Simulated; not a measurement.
# Ab initio melt-quench of Bi3.2O66.1Te30.6 (124 atoms), part 3 of 7

Aim: cool Bi3.2O66.1Te30.6 (124 atoms) from the melt with forces from DFT, and see what structure freezes in.

Kohn-Sham DFT, PBE+D3(BJ), PAW (set soft_2, large core), plane waves.

The cell: 4 Bi, 82 O and 38 Te. Only the Γ point is sampled, in a cell whose shortest periodic width is 13 Å. No spin–orbit coupling is included.

So far, density (g/cm³): step 5 (distances and neighbours late in the run) 5.43.

### Step 6. Quench from 1350 to 300 K

The set temperature is lowered linearly, to freeze the liquid.

Contents of input.yaml:

```yaml
crystal:
  lattice:
    - [12.8858, 0.0, 0.0]
    - [0.0, 12.8858, 0.0]
    - [0.0, 0.0, 12.8858]
  atoms:
    - { symbol: Bi, position: [0.803, 0.52388, 0.66013] }
    - { symbol: Bi, position: [0.72076, 0.15015, 0.91431] }
    - { symbol: Bi, position: [0.95747, 0.56463, 0.06395] }
    - { symbol: Bi, position: [0.91475, 0.08492, 0.32651] }
    - { symbol: O, position: [0.47956, 0.79679, 0.97905] }
    - { symbol: O, position: [0.48855, 0.50416, 0.06179] }
    - { symbol: O, position: [0.78037, 0.0082, 0.22747] }
    - { symbol: O, position: [0.24323, 0.32301, 0.21413] }
    - { symbol: O, position: [0.39524, 0.21518, 0.39577] }
    - { symbol: O, position: [0.54487, 0.91233, 0.78809] }
    - { symbol: O, position: [0.14068, 0.2458, 0.79371] }
    - { symbol: O, position: [0.01594, 0.7202, 0.16782] }
    - { symbol: O, position: [0.0827, 0.62859, 0.94822] }
    - { symbol: O, position: [0.55383, 0.35854, 0.22726] }
    - { symbol: O, position: [0.52118, 0.35706, 0.47487] }
    - { symbol: O, position: [0.04879, 0.04329, 0.12096] }
    - { symbol: O, position: [0.01008, 0.5431, 0.27939] }
    - { symbol: O, position: [0.92135, 0.23059, 0.66058] }
    - { symbol: O, position: [0.36291, 0.46367, 0.61436] }
    - { symbol: O, position: [0.07027, 0.39022, 0.12685] }
    - { symbol: O, position: [0.11841, 0.44723, 0.50698] }
    - { symbol: O, position: [0.25785, 0.76717, 0.99485] }
    - { symbol: O, position: [0.36573, 0.56034, 0.24441] }
    - { symbol: O, position: [0.82663, 0.90213, 0.74173] }
    - { symbol: O, position: [0.24802, 0.79589, 0.28127] }
    - { symbol: O, position: [0.31082, 0.11921, 0.5821] }
    - { symbol: O, position: [0.68206, 0.30871, 0.8626] }
    - { symbol: O, position: [0.88676, 0.48277, 0.92243] }
    - { symbol: O, position: [0.71432, 0.49509, 0.47043] }
    - { symbol: O, position: [0.91369, 0.59452, 0.48991] }
    - { symbol: O, position: [0.72609, 0.24731, 0.06065] }
    - { symbol: O, position: [0.67295, 0.73806, 0.50015] }
    [... 86 atom lines left out ...]
    - { symbol: Te, position: [0.61166, 0.89488, 0.98903] }
    - { symbol: Te, position: [0.65221, 0.783, 0.6522] }
    - { symbol: Te, position: [0.91314, 0.36725, 0.8424] }
    - { symbol: Te, position: [0.12916, 0.64743, 0.27405] }
    - { symbol: Te, position: [0.23141, 0.43893, 0.69038] }
    - { symbol: Te, position: [0.00256, 0.27046, 0.55218] }
kpoints:
  mp_grid: { grid: [1, 1, 1] }
hamiltonian:
  xc: pbe
  pseudopotentials: { kind: paw, core: large }
  dispersion: d3bj
scf:
  occupations: { method: fermi_dirac, width: 0.116 }
output:
  forces: true
md:
  timestep: 2
  n_steps: 1160
  ensemble: nvt_langevin
  temperature: 1350
  initial_velocities: maxwell_boltzmann
  seed: 7560
  temperature_schedule: [{ n_steps: 1160, end_temperature: 300.0 }]
```

On the command line:

```bash
dft run input.yaml --threads 32 --pin off --max-ram 143360MiB --backend cuda --events-out ev --progress --plain --runs-dir out
```

Numbers of over 12 decimals in the logs are rounded to 6 here.

The log of the run:

```text
[...]
Crystal: 124 atoms, lattice volume = 2139.608 Å³
Basis set: ecut = 420 eV, 41851 PW (Γ), exchange–correlation on 180×180×180 points (8 copies of the dense FFT grid, shifted against one another)
Bands: 518, of which v1, the nominal top of the filled ones, is band 390 counted from 1 (389 counted from 0)
Symmetry: 1 space group operations
k-points: 1
[...]
SCF iter   1: F=—  HF=-283994.860150 eV  |F-HF|=—  |Δ(HF+E_count)|=         —  Δρ=9.30e-2  dr2=2.99e2  ethr=3.10e-3  ⟨swp⟩=8.0  Hψ=2473  notcnv=0  defer=5
[...]
SCF iter   2: F=—  HF=-284168.276068 eV  |F-HF|=—  |Δ(HF+E_count)|=    1.73e2  Δρ=2.31e-1  dr2=2.24e3  ethr=3.10e-3  ⟨swp⟩=8.0  Hψ=1593  notcnv=0  defer=61  recentre
[...]
SCF iter  24: F=-283934.312541 eV  HF=-283934.312541 eV  |F-HF|=2.95e-8  |Δ(HF+E_count)|=   9.78e-9  Δρ=1.26e-6  dr2=4.15e-8  ethr=1.28e-11  ⟨swp⟩=3.0  Hψ=1265  notcnv=0
SCF 1 converged in 24 iterations: F = -283934.312541 eV  dr2 = 4.15e-8
[...]
md step     0: t =     0.00 fs  T =  1339.1 K (target 1350.0 K)  F+E_penalty+E_count = -283934.31254109 eV  E_kin = 21.463623 eV  (24 SCF iters)
[... from here on, the SCF cycles and remarks between the steps are left out ...]
md step    72: t =   144.00 fs  T =  1334.7 K (target 1285.3 K)  F+E_penalty+E_count = -283933.36096546 eV  E_kin = 21.392136 eV  (12 SCF iters)
md step   156: t =   312.00 fs  T =  1263.6 K (target 1209.2 K)  F+E_penalty+E_count = -283931.18886658 eV  E_kin = 20.253758 eV  (12 SCF iters)
md step   240: t =   480.00 fs  T =  1160.0 K (target 1133.2 K)  F+E_penalty+E_count = -283935.34357794 eV  E_kin = 18.592834 eV  (15 SCF iters)
md step   324: t =   648.00 fs  T =  1231.3 K (target 1057.2 K)  F+E_penalty+E_count = -283937.09477884 eV  E_kin = 19.735170 eV  (12 SCF iters)
md step   408: t =   816.00 fs  T =  1049.6 K (target 981.1 K)  F+E_penalty+E_count = -283939.33416045 eV  E_kin = 16.822630 eV  (13 SCF iters)
md step   492: t =   984.00 fs  T =   982.5 K (target 905.1 K)  F+E_penalty+E_count = -283943.05845404 eV  E_kin = 15.748292 eV  (10 SCF iters)
md step   576: t =  1152.00 fs  T =   805.4 K (target 829.1 K)  F+E_penalty+E_count = -283944.33749154 eV  E_kin = 12.909480 eV  (8 SCF iters)
md step   660: t =  1320.00 fs  T =   752.8 K (target 753.0 K)  F+E_penalty+E_count = -283946.12979282 eV  E_kin = 12.065716 eV  (11 SCF iters)
md step   744: t =  1488.00 fs  T =   788.1 K (target 677.0 K)  F+E_penalty+E_count = -283946.58992642 eV  E_kin = 12.631078 eV  (9 SCF iters)
md step   828: t =  1656.00 fs  T =   735.7 K (target 601.0 K)  F+E_penalty+E_count = -283947.96039677 eV  E_kin = 11.792349 eV  (8 SCF iters)
md step   912: t =  1824.00 fs  T =   559.1 K (target 524.9 K)  F+E_penalty+E_count = -283950.45054273 eV  E_kin = 8.961770 eV  (8 SCF iters)
md step   948: t =  1896.00 fs  T =   522.4 K (target 492.3 K)  F+E_penalty+E_count = -283951.00944321 eV  E_kin = 8.373198 eV  (8 SCF iters)
md step   960: t =  1920.00 fs  T =   495.5 K (target 481.5 K)  F+E_penalty+E_count = -283951.16118281 eV  E_kin = 7.941396 eV  (10 SCF iters)
md step   972: t =  1944.00 fs  T =   477.7 K (target 470.6 K)  F+E_penalty+E_count = -283950.42481828 eV  E_kin = 7.657169 eV  (8 SCF iters)
md step   984: t =  1968.00 fs  T =   518.1 K (target 459.8 K)  F+E_penalty+E_count = -283950.84991840 eV  E_kin = 8.303495 eV  (8 SCF iters)
md step   996: t =  1992.00 fs  T =   584.2 K (target 448.9 K)  F+E_penalty+E_count = -283951.90126488 eV  E_kin = 9.362966 eV  (8 SCF iters)
md step  1008: t =  2016.00 fs  T =   505.8 K (target 438.0 K)  F+E_penalty+E_count = -283952.30069971 eV  E_kin = 8.107503 eV  (8 SCF iters)
md step  1020: t =  2040.00 fs  T =   487.5 K (target 427.2 K)  F+E_penalty+E_count = -283952.47663230 eV  E_kin = 7.814484 eV  (10 SCF iters)
md step  1032: t =  2064.00 fs  T =   472.0 K (target 416.3 K)  F+E_penalty+E_count = -283952.74662779 eV  E_kin = 7.564574 eV  (8 SCF iters)
md step  1044: t =  2088.00 fs  T =   438.9 K (target 405.5 K)  F+E_penalty+E_count = -283952.78117195 eV  E_kin = 7.034603 eV  (8 SCF iters)
md step  1056: t =  2112.00 fs  T =   453.5 K (target 394.6 K)  F+E_penalty+E_count = -283953.48216625 eV  E_kin = 7.269596 eV  (8 SCF iters)
md step  1068: t =  2136.00 fs  T =   409.1 K (target 383.7 K)  F+E_penalty+E_count = -283953.42519955 eV  E_kin = 6.556751 eV  (8 SCF iters)
md step  1080: t =  2160.00 fs  T =   441.7 K (target 372.9 K)  F+E_penalty+E_count = -283954.18328324 eV  E_kin = 7.079624 eV  (10 SCF iters)
md step  1092: t =  2184.00 fs  T =   417.8 K (target 362.0 K)  F+E_penalty+E_count = -283953.81483522 eV  E_kin = 6.697155 eV  (8 SCF iters)
md step  1104: t =  2208.00 fs  T =   366.4 K (target 351.1 K)  F+E_penalty+E_count = -283953.68311528 eV  E_kin = 5.872412 eV  (8 SCF iters)
md step  1116: t =  2232.00 fs  T =   372.2 K (target 340.3 K)  F+E_penalty+E_count = -283954.34281158 eV  E_kin = 5.965620 eV  (8 SCF iters)
md step  1128: t =  2256.00 fs  T =   367.0 K (target 329.4 K)  F+E_penalty+E_count = -283954.41895109 eV  E_kin = 5.882824 eV  (8 SCF iters)
md step  1140: t =  2280.00 fs  T =   356.6 K (target 318.6 K)  F+E_penalty+E_count = -283954.81118629 eV  E_kin = 5.715736 eV  (10 SCF iters)
md step  1152: t =  2304.00 fs  T =   347.3 K (target 307.7 K)  F+E_penalty+E_count = -283955.28678978 eV  E_kin = 5.565988 eV  (8 SCF iters)
md step  1159: t =  2318.00 fs  T =   316.3 K (target 301.4 K)  F+E_penalty+E_count = -283954.95712012 eV  E_kin = 5.070241 eV  (8 SCF iters)
md step  1160: t =  2320.00 fs  T =   313.9 K (target 300.5 K)  F+E_penalty+E_count = -283954.87961769 eV  E_kin = 5.030920 eV  (10 SCF iters)
SCF converged after 10 iterations
Free energy (F): -283954.879618 eV
[...]
Internal energy: -283954.862245 eV  (E = F + TS)
E sigma→0 (E₀):  -283954.870931 eV
Entropy (-TS):   -0.017373 eV (-0.140 meV/atom)
Fermi energy:    6.242950 eV
[...]
--- Forces (eV/Å), atoms counted from 1 ---
[... 124 lines of forces left out ...]
  max |Σ_I F_I| component: 4.27e-5 eV/Å
--- MD trajectory: 1160 steps, t = 0.0 → 2320.0 fs ---
[...]
```

Run time: 11 min. Hardware: 1 × NVIDIA GB200 with 32 threads of Arm Neoverse V2, shared host; peak memory 1.6 GiB.

That memory is the host's.

The trajectory, sampled:

```
time (fs)  T (K)  potential (meV/atom)
      0.0   1339                   0.0
    168.0   1298                  12.1
    312.0   1264                  25.2
    464.0   1300                  -8.4
    624.0   1162                 -12.3
    768.0   1213                 -35.3
    928.0    996                 -63.8
   1080.0    910                 -71.0
   1224.0    811                 -84.7
   1392.0    790                -101.4
   1560.0    779                 -99.7
   1704.0    675                -114.2
   1856.0    682                -137.1
   2016.0    506                -145.1
   2160.0    442                -160.2
   2320.0    314                -165.9
```

Mean square displacement at the end: Bi 0.28 Å², O 1.5 Å², Te 0.70 Å².

Potential energy along the quench, in blocks of steps:

```
from (ps)  to (ps)  mean T (K)  potential energy (meV/atom, from the first step)
     0.00     0.17        1286                                              11.0
     0.19     0.36        1276                                              14.0
     0.38     0.53        1224                                              -3.0
     0.55     0.70        1153                                             -17.8
     0.72     0.86        1075                                             -37.9
     0.89     1.01         956                                             -59.2
     1.03     1.18         865                                             -75.0
     1.20     1.34         778                                             -86.9
     1.37     1.51         761                                             -98.1
     1.54     1.68         760                                            -107.0
     1.70     1.85         633                                            -122.5
     1.86     1.99         547                                            -134.7
     2.02     2.16         458                                            -151.2
     2.18     2.32         363                                            -162.5
```

The set temperature runs from 1350 K to 300 K at 453 K/ps. The potential energy falls by 173 meV/atom from the first block (1286 K) to the last (363 K); harmonic vibrations alone would give 119 meV/atom, and the rest comes from structural change and anharmonicity.

[end of part 3 of 7]

[Logs are printed without paths, hosts, clocks, repeated set-up lines and the standing remarks that a program may print on its own settings, such as how far it seeks lower states.]

[Hosts, paths, dates, database ids (printed as entryN), source tags and the programs' standing remarks are cut or masked in the printed files.]
